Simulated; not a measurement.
# One crystal, many levels of theory: MoS2/WS2 (heterobilayer), part 2 of 2

What gap does each level of theory give for MoS2/WS2 (heterobilayer), and in what time?

Density functionals, hybrids and G0W0, plane waves, PAW. Known limits of the many-body steps: finite bands, screening cutoff and k mesh; no spin-orbit coupling in G0W0.

So far. Step 4 (HSE06 on the 9×9×1 mesh): Over mesh and listed points the gap is 1.679 eV, from k = Γ to k = (0.167, 0.167, 0.000). The least direct gap found is 2.159 eV, at k = (0.333, 0.333, 0.000). On the 9×9×1 mesh alone the same run gives 1.704 eV, so that mesh misses an edge of HSE06: 1.704 − 1.679 = +0.025 eV. HSE06 against PBEsol: 1.679 − 1.080 = +0.599 eV, with the same mesh, files and cutoff, and both edges at the same k points. The program's warnings for this run: metallic iterate.

In doubt: masses and optical values from hybrid runs of this build are listed as unsure (step 6), which bears on the screening that GW takes from such a start.

### 6. G0W0@HSE06, 9×9×1 mesh, 312 empty bands, screening to 54 eV

This step: G0W0 on HSE06, plane waves, PAW.

input.yaml reads:

```yaml
crystal:
  lattice:
    - [3.1163843718, 0.0, 0.0]
    - [-1.5581921859, 2.6988680339, 0.0]
    - [0.0, 0.0, 41.2]
  atoms:
    - { symbol: Mo, position: [0.3333333333, 0.6666666667, 0.4284835154] }
    - { symbol: S, position: [0.6666666667, 0.3333333333, 0.4664004256] }
    - { symbol: S, position: [0.6666666667, 0.3333333333, 0.3905485319] }
    - { symbol: W, position: [0.6666666667, 0.3333333333, 0.5712424273] }
    - { symbol: S, position: [0.3333333333, 0.6666666667, 0.6094514681] }
    - { symbol: S, position: [0.3333333333, 0.6666666667, 0.5330469004] }
  periodic: [true, true, false]
kpoints:
  mp_grid: { grid: [9, 9, 1] }
hamiltonian:
  xc: hse06
  pseudopotentials: { kind: paw, paw: { folder: "./paw" } }
scf:
  occupations: { method: fixed }
gw:
  n_empty_bands: 312
  ecut_chi: 54
  qp_bands: [v2, c2]
  qp_kpoints: band_edges
  screening: { model: contour_deformation }
```

Run with:

```bash
dft run input.yaml --threads 3 --pin off --max-ram 92160MiB --backend cuda --events-out ev --progress --plain --runs-dir out --devices 1 --max-vram 13GiB
```

Numbers of over 12 decimals in the logs are rounded to 6 here.

Output:

```text
GPUs: using 1 of 1 available (devices: 1).
[...]
GPU FFT provider: cuFFT
GPU libraries: cuBLAS 13.8.2, cuFFT 12.4.0, cuSOLVER 12.3.4
Crystal: 6 atoms, lattice volume = 346.521 Å³
Basis set: ecut = 420 eV, 6725 PW (Γ)
Bands: 32, of which v1, the nominal top of the filled ones, is band 26 counted from 1 (25 counted from 0)
Symmetry: 6 space group operations
[...]
k-points: 12 of 81 (time reversal used)
[...]
1    27     -2.8898   -13.3727    -3.5765   -17.5488  0.7636    -2.2836    -2.2903  root
     1    28     -2.8120   -13.6406    -3.7672   -18.0462  0.7719    -2.1669    -2.1737  root
[...]
11    25     -6.3493   -18.9546     0.6676   -18.6758  0.7699    -5.9621    -5.9606  root
    11    26     -6.0761   -18.8314     0.6895   -18.4235  0.7814    -5.7952    -5.7945  root
    11    27     -3.9171   -16.0837    -3.2811   -20.1375  0.7658    -3.1357    -3.1444  root
    11    28     -3.4884   -15.7381    -3.2269   -19.6141  0.7831    -2.8339    -2.8394  root
[key lines of the parts left out:]
Free energy (F): -18960.221203 eV
Fermi energy:    -5.620664 eV
```

Wall time 2.7 min (1 × NVIDIA H100 80GB HBM3 (shared by 6 runs) with 3 threads of AMD EPYC 7R13 (Zen 3), shared host); peak memory 2.8 GiB; 1.9 min of CPU time.

Numbers from this step:

```
bands summed                                    : 338
plane waves in the screening matrix             : 283
G0W0 gap over the corrected points              : 2.015 eV
k of the valence top                            : 0, 0, 0
k of the conduction bottom                      : 0.1111, 0.2222, 0
starting gap on the mesh                        : 1.704 eV
Z at the valence top                            : 0.7790
Z at the conduction bottom                      : 0.7773
least direct G0W0 gap over the corrected points : 2.650 eV
```

Over 10 of 12 irreducible mesh points the G0W0 gap is 2.015 eV, from k = Γ to k = (0.111, 0.222, 0.000). The HSE06 gap of this run on the mesh is 1.704 eV. Other states bound it: the two that bound the G0W0 gap lie 1.773 eV apart in HSE06, so state for state the correction is 2.015 − 1.773 = +0.242 eV, while gap against gap it is 2.015 − 1.704 = +0.311 eV. G0W0@HSE06 against G0W0@PBEsol with 697 bands: 2.015 − 1.818 = +0.197 eV. The runs also differ in empty bands (671 and 312) and screening cutoff (eV) (90.0 and 54), so how much of this comes from the start alone is not known. The program's warnings for this run: metallic iterate.

### 7. Gap and time by level

Each gap is the least one over the points named; times are wall times on shared hosts, not benchmarks. A G0W0 time includes the run's own self-consistent start. Runs with listed points see these and the mesh alone, so an edge that moves elsewhere is missed. Rows marked * are further runs, not shown as steps, whose inputs differ from the G0W0 step on the same start in the columns given; solver thresholds can differ too.

| level | mesh | files, cutoff | bands summed, screening | points | gap (eV) | valence top | conduction bottom | least direct gap (eV) | time |
| --- | --- | --- | --- | --- | --- | --- | --- | --- | --- |
| PBEsol | 9×9×1 | soft_1 PAW, 420 eV | - | mesh and path | 1.080 | Γ | (0.167, 0.167, 0.000) | 1.703 | 17 s |
| PBEsol+SOC | 9×9×1 | soft_1 PAW, 420 eV | - | mesh and listed points | 1.039 | Γ | (0.167, 0.167, 0.000) | 1.510 | 20 s |
| HSE06 | 9×9×1 | soft_1 PAW, 420 eV | - | mesh and listed points | 1.679 | Γ | (0.167, 0.167, 0.000) | 2.159 | 59 s |
| G0W0@PBEsol* | 9×9×1 | soft_1 PAW, 420 eV | 304, 50 eV | 10 of 12 irreducible mesh points | 1.758 | Γ | (0.111, 0.222, 0.000) | 2.496 | 42 s |
| G0W0@PBEsol | 9×9×1 | soft_1 PAW, 420 eV | 697, 90 eV | 10 of 12 irreducible mesh points | 1.818 | Γ | (0.111, 0.222, 0.000) | 2.478 | 1.7 min |
| G0W0@HSE06 | 9×9×1 | soft_1 PAW, 420 eV | 338, 54 eV | 10 of 12 irreducible mesh points | 2.015 | Γ | (0.111, 0.222, 0.000) | 2.650 | 2.7 min |

### 8. What came out

- PBEsol, over mesh and path: 1.080 eV
- PBEsol+SOC, over mesh and listed points: 1.039 eV
- HSE06, over mesh and listed points: 1.679 eV
- G0W0@PBEsol (697 bands, 9×9×1), over 10 of 12 irreducible mesh points: 1.818 eV
- G0W0@HSE06, over 10 of 12 irreducible mesh points: 2.015 eV
- known limits: finite bands, screening cutoff and k mesh; no spin-orbit coupling in G0W0

What this shows: The rows run from 1.039 eV (PBEsol+SOC) to 2.015 eV (G0W0@HSE06). They differ in bands and screening cutoff of G0W0 and the points over which the gap was sought as well as in level, so only pairs that share these are like for like. PBEsol+SOC against PBEsol: 1.039 − 1.080 = −0.041 eV, with the same mesh, set of files (read in its fully relativistic form for the spin-orbit run) and cutoff, and both edges at the same k points. The spin-orbit run sees mesh and listed points alone, so its gap is an upper bound: the coupling can move an edge off these points, the more so as this crystal has no centre of inversion, and the change over the zone, its sign included where it is small, is not known. HSE06 against PBEsol: 1.679 − 1.080 = +0.599 eV, with the same mesh, files and cutoff, and both edges at the same k points. G0W0@PBEsol (697 bands, 9×9×1) moves the gap of its own start on the mesh by 1.818 − 1.170 = +0.648 eV, between the same two levels. Over mesh and path, PBEsol puts the conduction bottom at k = (0.167, 0.167, 0.000), where no G0W0 correction was computed. The G0W0 gap over the whole zone is therefore not known from this run; at its settings it can only be equal to or under the 1.818 eV found, and no correction is carried over from another point. For the start itself the gap is 1.080 eV over mesh and path and 1.170 eV on the mesh of the G0W0 run. G0W0@HSE06 moves the gap of its own start on the mesh by 2.015 − 1.704 = +0.311 eV, with other states at the edges (they lie 1.773 eV apart at the start). Over mesh and listed points, HSE06 puts the conduction bottom at k = (0.167, 0.167, 0.000), where no G0W0 correction was computed. The G0W0 gap over the whole zone is therefore not known from this run; at its settings it can only be equal to or under the 2.015 eV found, and no correction is carried over from another point. For the start itself the gap is 1.679 eV over mesh and listed points and 1.704 eV on the mesh of the G0W0 run. What spin-orbit coupling does to the G0W0 levels was not computed, so no sum with the G0W0 gap is formed. For G0W0@PBEsol: from 304 bands and 50 eV to 697 bands and 90 eV the gap moves by 1.818 − 1.758 = +0.060 eV; bands and screening cutoff rise together, so their parts are not told apart. Two runs can't test a law of convergence, so the limit is not known. The other G0W0 rows are shown at one basis each (338 bands), so their distance from the limit is not known here. For G0W0@PBEsol (697 bands, 9×9×1): the program's warnings for this run: eigensolver not converged; pseudo functional mismatch. For G0W0@HSE06: the program's warnings for this run: metallic iterate. For the further run with 304 bands on the 9×9×1 mesh, the program warns: pseudo functional mismatch. The G0W0 runs are scalar-relativistic. No pair of G0W0 runs that differ in the mesh alone is shown (9×9×1 is a supercell whose nearest images lie 28 Å apart), so the error from the mesh is not known here. G0W0 is shown with one set of atomic data (soft_1 PAW), so the error from the files is not known here.

[Paths, hosts, dates, memory and timing lines, banners, echoed tables and standing remarks are left out of the program output.]

[Logs are printed without paths, hosts, clocks, repeated set-up lines and the standing remarks that a program may print on its own settings, such as how far it seeks lower states.]

[Runs of the session that timed out or met a known fault of the program may be left out.]

[Cells called generated may have been cut or substituted from an entry of the Crystallography Open Database or the Materials Project.]

[Hosts, paths, dates, database ids (printed as entryN), source tags and the programs' standing remarks are cut or masked in the printed files.]
